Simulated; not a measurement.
# V2Mo in the C11b ordering: lattice stability ahead of a resistivity run

The plan: relax V2Mo in the C11b ordering, check its phonons, and, if the lattice is stable, compute its Eliashberg function and ρ(T).

Calculated with an electronic-structure code; DFT PBE, scalar-relativistic, plane waves, PAW.

Most raw output is cut from this account.

The structure was built from a prototype and need not be the compound's stable phase.

### Step 1. The starting structure

Symmetry: I4/mmm, No. 139, tetragonal system. The conventional cell has a = 3.065 Å, b = 3.065 Å, c = 9.194 Å, α = 90.00°, β = 90.00°, γ = 90.00°. Nearest to Mo lie 8 V at 2.65 Å. Nearest to V lie 4 Mo at 2.65 Å and 4 V at 2.65 Å. Farther neighbours are not listed.

### Step 2. Relaxation

Lattice constant and positions set the bands and the force constants, so the cell is relaxed first.

input.yaml

```yaml
crystal:
  lattice:
    - [3.06456, 0.0, 0.0]
    - [0.0, 3.06456, 0.0]
    - [1.53228, 1.53228, 4.59685]
  atoms:
    - { symbol: Mo, position: [0.0, 0.0, 0.0] }
    - { symbol: V, position: [0.66666667, 0.66666667, 0.66666667] }
    - { symbol: V, position: [0.33333333, 0.33333333, 0.33333333] }
kpoints:
  mp_grid: { grid: [10, 10, 10] }
hamiltonian:
  xc: pbe
scf:
  occupations: { method: gaussian, width: 0.1 }
output:
  forces: true
  stress: true
  eigenvalues: true
relax:
  adjacent_minimum: "off"
  f_tol: 0.005
  max_steps: 80
  cell: { stress_tol: 0.05 }
```

Command:

```sh
dft run input.yaml --threads 4 --pin off --max-ram 8192MiB --backend cpu --events-out ev --progress --plain --runs-dir out
```

It took 7 s on 4 threads of Arm Neoverse V2, shared host; peak memory 0.42 GiB.

This run has no spin polarisation, although V can carry a moment.

The steps of the relaxation:

| step | energy less that of the first step (eV) | largest force component (eV/Å) | pressure (GPa) | volume (Å³) |
| --- | --- | --- | --- | --- |
| 1 | 0.0000 | 0.0684 | -3.59 | 43.17 |
| 2 | -0.0051 | 0.0707 | 2.59 | 41.91 |
| 3 | -0.0091 | 0.0043 | -0.07 | 42.43 |
| 4 | -0.0091 | 0.0028 | -0.01 | 42.41 |
| 5* | -0.0088 | 0.0028 | 0.00 | 42.41 |

Relaxation steps marked * repeat the geometry before them on a plane-wave basis chosen anew for their cell, so energy and pressure can jump there.

Forces are held to the 16 operations that the run works with; a distortion that breaks them can't arise in this run.

| conventional cell, symmetrised | before | after | change |
| --- | --- | --- | --- |
| a (Å) | 3.065 | 3.047 | -0.6 % |
| b (Å) | 3.065 | 3.047 | -0.6 % |
| c (Å) | 9.194 | 9.137 | -0.6 % |
| volume (Å³/atom) | 14.39 | 14.14 | -1.8 % |

Final coordinates:

```
Mo V
1.0
     3.04695    0.00000    0.00000
     0.00000    3.04695    0.00000
     1.52347    1.52347    4.56831
Mo V
1 2
Cartesian
  0.0000 0.0000 0.0000
  3.0469 3.0469 3.0476
  1.5235 1.5235 1.5207
```

This step gave:

```yaml
pressure: -0.002689 GPa
volume_per_atom: 14.14 Å³
metallic_on_mesh: yes
gap_on_the_k_mesh: 0 eV
```

The largest force is now 0.0028 eV/Å and the largest stress component 0.0037 GPa.

### Step 3. Relaxing tightly for phonons

Residual forces and stress shift phonon frequencies, so the cell is relaxed again, with tight thresholds and the mesh and smearing of this input.

input.yaml

```yaml
crystal:
  lattice:
    - [3.0469492265, 0.0, 0.0]
    - [0.0, 3.0469492265, 0.0]
    - [1.5234746133, 1.5234746133, 4.5683076304]
  atoms:
    - { symbol: Mo, position: [0.0, 0.0, 0.0] }
    - { symbol: V, position: [0.6664418713, 0.6664418713, 0.6671162573] }
    - { symbol: V, position: [0.3335581287, 0.3335581287, 0.3328837427] }
kpoints:
  mp_grid: { grid: [10, 10, 10] }
hamiltonian:
  xc: pbe
scf:
  occupations: { method: methfessel_paxton, width: 0.2 }
output:
  forces: true
  stress: true
  eigenvalues: true
relax:
  adjacent_minimum: "off"
  f_tol: 0.001
  max_steps: 60
  cell: { stress_tol: 0.01 }
```

It took 4.9 s on 4 threads; peak memory 0.42 GiB; 18 s of CPU time.

Little changed from the start: no atom moved by 0.005 Å and no cell edge by 0.1 %.

Numbers from this step:

* pressure: 5.89e-4 GPa
* volume per atom: 14.13 Å³

The largest force is now 2.1e-4 eV/Å and the largest stress component 9.6e-4 GPa, small enough for phonons.

### Step 4. Phonons: q 2×2×2, k 6×6×6

Before any scattering is computed, the phonons show whether the structure is a minimum.

input.yaml

```yaml
crystal:
  lattice:
    - [3.0466322438, 0.0, 0.0]
    - [0.0, 3.0466322438, 0.0]
    - [1.5233161219, 1.5233161219, 4.5683762076]
  atoms:
    - { symbol: Mo, position: [0.0, 0.0, 0.0] }
    - { symbol: V, position: [0.6664299703, 0.6664299703, 0.6671400594] }
    - { symbol: V, position: [0.3335700297, 0.3335700297, 0.3328599406] }
kpoints:
  mp_grid: { grid: [6, 6, 6] }
hamiltonian:
  xc: pbe
scf:
  occupations: { method: methfessel_paxton, width: 0.2 }
output:
  eigenvalues: true
phonons:
  method: dfpt
  qmesh: [2, 2, 2]
  temperatures: { t_max: 1000, t_step: 50 }
  qpath:
    path:
      - [[0.0, 0.0, 0.0], [0.5, 0.5, 0.5], [0.5, 0.5, 0.75], [0.5, 0.0, 0.5], [0.0, 0.0, 0.0], [0.0, 0.0, 0.5], [0.4444062, 0.0, 0.7222031]]
      - [[0.5555938, 0.0, 0.2777969], [0.0, 0.0, 0.0]]
      - [[0.5, 0.5, 0.5], [0.5555938, 0.4444062, 0.5]]
      - [[0.4444062, 0.4444062, 0.9444062], [0.0, 0.0, 0.5]]
    npoints: 10
```

Run time: 33 s. Hardware: 4 threads; peak memory 0.62 GiB.

Numbers from this step:

| Item | Value |
| --- | --- |
| share of imaginary modes in the plain interpolation between solved wavevectors | 0.0045 |
| highest frequency, solved or plainly interpolated | 295 cm⁻¹ |

Solved on the 2×2×2 mesh alone; all other wavevectors are interpolated. Phonon branches along the path, in cm⁻¹:

| point | branch 1 | branch 2 | branch 3 | branch 4 | branch 5 | branch 6 | branch 7 | branch 8 | branch 9 |
| --- | --- | --- | --- | --- | --- | --- | --- | --- | --- |
| Γ | 0 | 0 | 0 | 218 | 218 | 219 | 219 | 254 | 263 |
| halfway | 107 | 148 | 175 | 214 | 219 | 234 | 246 | 249 | 253 |
| X | 185 | 205 | 210 | 227 | 234 | 235 | 238 | 250 | 251 |
| halfway | 185 | 206 | 209 | 227 | 234 | 235 | 237 | 250 | 251 |
| P | 185 | 208 | 208 | 227 | 235 | 236 | 236 | 251 | 251 |
| halfway | 166 | 188 | 196 | 215 | 216 | 231 | 250 | 251 | 254 |
| N | 142 | 150 | 171 | 194 | 209 | 221 | 255 | 264 | 271 |
| halfway | 57 | 78 | 164 | 200 | 208 | 234 | 235 | 257 | 268 |
| Γ | 0 | 0 | 0 | 218 | 218 | 219 | 219 | 254 | 263 |
| halfway | -44 | -44 | 130 | 140 | 140 | 257 | 266 | 266 | 280 |
| M | -62 | -62 | 80 | 80 | 191 | 256 | 281 | 281 | 295 |
| halfway | 112 | 115 | 128 | 147 | 185 | 250 | 253 | 266 | 289 |
| S | 149 | 154 | 184 | 205 | 206 | 207 | 240 | 258 | 283 |
| jump to S0 | 149 | 154 | 184 | 205 | 206 | 207 | 240 | 258 | 283 |
| halfway | 55 | 60 | 180 | 208 | 224 | 230 | 231 | 253 | 263 |
| Γ | 0 | 0 | 0 | 218 | 218 | 219 | 219 | 254 | 263 |
| jump to X | 185 | 205 | 210 | 227 | 234 | 235 | 238 | 250 | 251 |
| halfway | 185 | 206 | 209 | 227 | 234 | 235 | 238 | 250 | 250 |
| R | 184 | 208 | 208 | 226 | 232 | 234 | 238 | 249 | 251 |
| jump to G | 184 | 208 | 208 | 226 | 232 | 234 | 238 | 249 | 251 |
| halfway | 156 | 160 | 164 | 166 | 190 | 248 | 252 | 255 | 270 |
| M | -62 | -62 | 80 | 80 | 191 | 256 | 281 | 281 | 295 |

Lowest modes at the softest wavevector of the mesh. The modes at q = (0.000, 0.000, 0.500) (shares of kinetic energy by element, %) (negative means imaginary):

| mode | frequency (cm⁻¹) | Mo % | V % |
| --- | --- | --- | --- |
| 1 | -61.5 | 0 | 100 |
| 2 | -61.5 | 0 | 100 |
| 3 | 80.0 | 79 | 21 |
| 4 | 80.0 | 79 | 21 |
| 5 | 190.9 | 88 | 12 |
| 6 | 256.3 | 0 | 100 |

Displacements in mode 2 (-61.5 cm⁻¹), the largest set to 1, in the home cell:
```
Mo1 0.00 0.00 0.00
V2  1.00 0.59 0.00
V3  1.00 0.59 0.00
```

Displacements in mode 5 (190.9 cm⁻¹), the largest set to 1, in the home cell:
```
Mo1  0.00  0.00  1.00
V2   0.00  0.00 -0.36
V3   0.00  0.00  0.36
```

Among the solved wavevectors the lowest mode, translations apart, is -61.5 cm⁻¹, imaginary.

### Step 5. Lattice stability: q 2×2×2, k 8×8×8

An imaginary mode on so few k-points may come from the sampling, so the phonons are repeated with another k mesh.

input.yaml: that of step 4 with these lines changed.

```diff
@@ -10,3 +10,3 @@
 kpoints:
-  mp_grid: { grid: [6, 6, 6] }
+  mp_grid: { grid: [8, 8, 8] }
 hamiltonian:
```

The job ended after 64 s (4 threads; peak memory 0.85 GiB).

This step gave:

```
zero point energy                                                              : 0.1153 eV/cell
share of imaginary modes in the plain interpolation between solved wavevectors : 0.0013
highest frequency, solved or plainly interpolated                              : 292.7 cm⁻¹
Debye temperature (second moment)                                              : 397 K
```

Solved on the 2×2×2 mesh alone; all other wavevectors are interpolated. The phonon branches at the labelled points (cm⁻¹):

| point | branch 1 | branch 2 | branch 3 | branch 4 | branch 5 | branch 6 | branch 7 | branch 8 | branch 9 |
| --- | --- | --- | --- | --- | --- | --- | --- | --- | --- |
| Γ | 0 | 0 | 0 | 218 | 218 | 223 | 223 | 260 | 275 |
| halfway | 106 | 143 | 179 | 215 | 221 | 235 | 248 | 256 | 256 |
| X | 183 | 206 | 207 | 218 | 226 | 236 | 243 | 258 | 262 |
| halfway | 182 | 206 | 207 | 218 | 227 | 234 | 243 | 259 | 261 |
| P | 182 | 206 | 206 | 218 | 231 | 231 | 242 | 260 | 260 |
| halfway | 164 | 188 | 194 | 213 | 218 | 232 | 250 | 254 | 259 |
| N | 137 | 150 | 167 | 192 | 213 | 230 | 255 | 268 | 271 |
| halfway | 53 | 71 | 163 | 203 | 213 | 237 | 238 | 262 | 272 |
| Γ | 0 | 0 | 0 | 218 | 218 | 223 | 223 | 260 | 275 |
| halfway | -30 | -30 | 127 | 148 | 148 | 259 | 265 | 265 | 284 |
| M | 17 | 17 | 82 | 82 | 188 | 252 | 280 | 280 | 293 |
| halfway | 117 | 130 | 137 | 151 | 186 | 247 | 249 | 263 | 288 |
| S | 143 | 153 | 181 | 206 | 208 | 214 | 245 | 260 | 281 |
| jump to S0 | 143 | 153 | 181 | 206 | 208 | 214 | 245 | 260 | 281 |
| halfway | 46 | 52 | 178 | 208 | 227 | 234 | 237 | 258 | 270 |
| Γ | 0 | 0 | 0 | 218 | 218 | 223 | 223 | 260 | 275 |
| jump to X | 183 | 206 | 207 | 218 | 226 | 236 | 243 | 258 | 262 |
| halfway | 182 | 206 | 207 | 218 | 225 | 236 | 242 | 257 | 262 |
| R | 181 | 206 | 207 | 217 | 224 | 236 | 241 | 256 | 262 |
| jump to G | 181 | 206 | 207 | 217 | 224 | 236 | 241 | 256 | 262 |
| halfway | 159 | 163 | 166 | 168 | 197 | 244 | 251 | 251 | 271 |
| M | 17 | 17 | 82 | 82 | 188 | 252 | 280 | 280 | 293 |

Lowest modes at the softest wavevector of the mesh. The modes at q = (0.000, 0.000, 0.500) (shares of kinetic energy by element, %):

| mode | frequency (cm⁻¹) | Mo % | V % |
| --- | --- | --- | --- |
| 1 | 17.1 | 0 | 100 |
| 2 | 17.1 | 0 | 100 |
| 3 | 82.3 | 80 | 20 |
| 4 | 82.3 | 80 | 20 |
| 5 | 188.4 | 91 | 9 |
| 6 | 252.4 | 0 | 100 |

Displacements in mode 1 (17.1 cm⁻¹), the largest set to 1, in the home cell:
```
Mo1  0.00  0.00  0.00
V2   1.00 -0.23  0.00
V3   1.00 -0.23  0.00
```

Displacements in mode 4 (82.3 cm⁻¹), the largest set to 1, in the home cell:
```
Mo1  1.00  0.00  0.00
V2  -0.49  0.00  0.00
V3   0.49  0.00  0.00
```

The modes has structure finer than the step of the table below, so its rows give means over 10 cm⁻¹, whole bins alone (the curve runs from -40.7 to 311 cm⁻¹). Peaks (cm⁻¹: height): Mo 171.8: 0.0255, 202.8: 0.0341, 260.4: 0.0146; V 233.8: 0.0759, 260.4: 0.0800.

Phonopy on the run's constants, 19x19x13 mesh, Gaussian sigma 2.5 cm⁻¹. The modes by wavenumber; means over each step; values in 1/cm⁻¹/cell:

| wavenumber (cm⁻¹) | Mo | V |
| --- | --- | --- |
| -30 | 1.0e-4 | 1.7e-4 |
| -20 | 2.3e-4 | 3.4e-4 |
| -10 | 1.3e-4 | 1.7e-4 |
| 0 | 1.0e-4 | 1.1e-4 |
| 10 | 4.0e-4 | 5.1e-4 |
| 20 | 6.3e-4 | 9.0e-4 |
| 30 | 0.00131 | 0.00177 |
| 40 | 0.00181 | 0.00239 |
| 50 | 0.00149 | 0.00197 |
| 60 | 0.00206 | 0.00243 |
| 70 | 0.00319 | 0.00422 |
| 80 | 0.00358 | 0.00400 |
| 90 | 0.00401 | 0.00391 |
| 100 | 0.00529 | 0.00522 |
| 110 | 0.00764 | 0.00684 |
| 120 | 0.00788 | 0.00611 |
| 130 | 0.0111 | 0.00773 |
| 140 | 0.0157 | 0.00900 |
| 150 | 0.0203 | 0.00931 |
| 160 | 0.0209 | 0.00827 |
| 170 | 0.0233 | 0.0112 |
| 180 | 0.0207 | 0.0138 |
| 190 | 0.0200 | 0.0216 |
| 200 | 0.0298 | 0.0352 |
| 210 | 0.0224 | 0.0475 |
| 220 | 0.0121 | 0.0572 |
| 230 | 0.0109 | 0.0670 |
| 240 | 0.0127 | 0.0655 |
| 250 | 0.0125 | 0.0577 |
| 260 | 0.0140 | 0.0732 |
| 270 | 0.00837 | 0.0465 |
| 280 | 0.00433 | 0.0231 |
| 290 | 9.6e-4 | 0.00488 |
| 300 | 5.1e-6 | 4.2e-5 |

No LO-TO term; unit eigenvectors of the mass-weighted matrix. The modes at Γ (shares of kinetic energy by element, %):

| mode | frequency (cm⁻¹) | symmetry | Mo % | V % |
| --- | --- | --- | --- | --- |
| 1 | 0.0 | unnamed | 49 | 51 |
| 2 | 0.0 | unnamed | 49 | 51 |
| 3 | 0.0 | unnamed | 49 | 51 |
| 4 | 218.2 | Eu | 52 | 48 |
| 5 | 218.2 | Eu | 52 | 48 |
| 6 | 223.1 | Eg | 0 | 100 |
| 7 | 223.1 | Eg | 0 | 100 |
| 8 | 260.0 | A2u | 52 | 48 |
| 9 | 275.2 | A1g | 0 | 100 |

Displacements in mode 5 (218.2 cm⁻¹), the largest set to 1:
```
Mo1  1.00  0.00  0.00
V2  -0.94  0.00  0.00
V3  -0.94  0.00  0.00
```

Displacements in mode 9 (275.2 cm⁻¹), the largest set to 1:
```
Mo1  0.00  0.00  0.00
V2   0.00  0.00  1.00
V3   0.00  0.00 -1.00
```

Among the solved wavevectors the lowest mode, translations apart, is 17.1 cm⁻¹, so these are real on this k mesh.

### Step 6. Electron–phonon run: q 2×2×2, k 8×8×8, scattering 12×12×12

Phonons, couplings and the Boltzmann equation in one run.

input.yaml: that of step 5 with these lines changed.

```diff
@@ -28 +28,4 @@
     npoints: 10
+  electrical_resistivity:
+    mesh: [12, 12, 12]
+    temperatures: [20.0, 50.0, 77.0, 100.0, 150.0, 200.0, 300.0, 400.0, 600.0, 800.0]
```

Elapsed: 78 s, on 4 threads; peak memory 0.85 GiB.

The run ended with an error.

The program's message: “electrical resistivity: the mode of lowest frequency at the wavevector [0.0000, 0.0000, 0.3333] is imaginary, -29.75 cm⁻¹ (written negative): every mode at the wavevectors of the force constants' own …”

The run stops because a mode is imaginary on the scattering mesh, where no scattering rate is defined; denser k meshes, other smearings and, between solved wavevectors, finer q meshes show whether the instability is real.

### Step 7. Summary of results

* phonon run of the rows without a label of their own: PBE, q 2×2×2, k 8×8×8
* softest mode on the q mesh: 17.1 cm⁻¹ at q = (0, 0, 0.5)
* highest frequency, solved or plainly interpolated: 293 cm⁻¹

The two phonon runs disagree on stability; they share the q mesh, so the k mesh decides it. The phonon runs are not spin-polarised. The structure was built by hand as an ordered model, and its stability against other phases was not tested.

[Logs are printed without paths, hosts, clocks, repeated set-up lines and the standing remarks that a program may print on its own settings, such as how far it seeks lower states.]

[Hosts, paths, dates, database ids (printed as entryN), source tags and the programs' standing remarks are cut or masked in the printed files.]
